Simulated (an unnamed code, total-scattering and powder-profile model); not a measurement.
# One structure, several PDFs: InSb₂N

Space group P6_3/mmc (no. 194), a = 3.2878 Å, c = 17.9508 Å.

| site | atom | x | y | z |
| --- | --- | --- | --- | --- |
| 4f | Sb | 2/3 | 1/3 | 0.5870 |
| 2d | In | 1/3 | 2/3 | 3/4 |
| 2a | N | 0 | 0 | 1/2 |

The structure is made up (other elements in a known structure type) and was relaxed with DFT (r2SCAN) in that symmetry; it need not be stable.

G(r) = 4πr[ρ(r) − ρ₀] is calculated in real space: each pair gives a Gaussian of variance (Ui + Uj)(1 − δ₂/r² + Qbroad²r²) and weight bi bj/⟨b⟩², damped by exp(−(Qdamp r)²/2) and cut at Qmax. Base settings: X-ray weights (bi = Z), Uiso Sb 0.0029, In 0.0027, N 0.0046 Å², Qmax 18 Å⁻¹, Qdamp 0.03 Å⁻¹, Qbroad 0.017 Å⁻¹, δ₂ 2 Å², r up to 8.0 Å.

Maxima of clear prominence from the shortest distance on (24 at most), r in Å (G in Å⁻²): 2.47 (0.0), 2.84 (-1.3), 3.32 (8.9), 4.07 (-1.4), 4.83 (3.5), 5.28 (-1.8), 5.80 (9.9), 6.66 (3.2), 7.46 (3.2).

Change: Qmax removed.

Maxima: 2.46 (0.1), 3.29 (11.2), 3.49 (6.3), 4.10 (-1.6), 4.82 (4.0), 5.26 (-2.0), 5.81 (10.2), 6.61 (3.3), 6.88 (4.1), 7.47 (4.7). Against the base, the maximum nearest 2.47 Å goes from 0.0 to 0.1 Å⁻² (shells may merge or split there), the r.m.s. of G beyond 5.6 Å goes from 3.98 to 4.06, the largest change of G is -2.6 Å⁻², at 3.4 Å and the ripple well below the shortest distance goes from 0.04 to 0.00. Qmax sets the resolution: a lower cut widens all peaks alike and adds ripples of period 2π/Qmax.

Change: the radiation to neutrons.

Maxima: 2.46 (6.2), 2.88 (-1.1), 3.30 (7.0), 4.10 (2.2), 4.84 (2.4), 5.26 (3.5), 5.79 (5.0), 6.67 (3.4), 7.59 (-0.3). Against the base, the maximum nearest 2.47 Å goes from 0.0 to 6.2 Å⁻² (shells may merge or split there), the r.m.s. of G beyond 5.6 Å goes from 3.98 to 2.72, the largest change of G is +5.7 Å⁻², at 2.5 Å and the ripple well below the shortest distance goes from 0.04 to 0.20. Distances stay, weights change with bi bj.

Change: Qdamp to 0.005.

Maxima: 2.47 (0.0), 2.84 (-1.3), 3.32 (8.9), 4.07 (-1.4), 4.83 (3.5), 5.28 (-1.8), 5.80 (10.1), 6.66 (3.3), 7.46 (3.2). Against the base, the maximum nearest 2.47 Å goes from 0.0 to 0.0 Å⁻² (shells may merge or split there), the r.m.s. of G beyond 5.6 Å goes from 3.98 to 4.06 and the largest change of G is +0.1 Å⁻², at 5.8 Å. Qdamp scales G by exp(−(Qdamp r)²/2), so it lowers the near peaks least.

Change: δ₂ to 0.

Maxima: 2.47 (-0.2), 3.33 (8.6), 4.07 (-1.5), 4.83 (3.3), 5.28 (-1.8), 5.80 (9.8), 6.66 (3.2), 7.46 (3.1). Against the base, the maximum nearest 2.47 Å goes from 0.0 to -0.2 Å⁻² (shells may merge or split there), the r.m.s. of G beyond 5.6 Å goes from 3.98 to 3.95 and the largest change of G is -0.3 Å⁻², at 3.3 Å. δ₂ narrows mostly the nearest peaks, as correlated motion does.

**Question.** One more setting was changed from the base, and the maxima became 2.55 (-0.5), 3.38 (7.7), 4.10 (-1.5), 4.83 (1.7), 5.82 (8.0), 6.76 (3.1), 7.52 (3.1). Which, and how?

Against the base, the maximum nearest 2.47 Å goes from 0.0 to -0.5 Å⁻² (shells may merge or split there), the r.m.s. of G beyond 5.6 Å goes from 3.98 to 3.92 and the largest change of G is +2.1 Å⁻², at 6.0 Å. The change: Qmax to 12. Qmax sets the resolution: a lower cut widens all peaks alike and adds ripples of period 2π/Qmax.

Measured cost of a run of the study that this comes from (unnamed code, cell relaxation, r2SCAN, InSb2N, 8 atoms, k-mesh 9×9×2, cutoff 500 eV): 59 s on 4 threads of Intel Xeon 6975P-C (Granite Rapids), shared host.

[A formula made up here can match a known compound.]
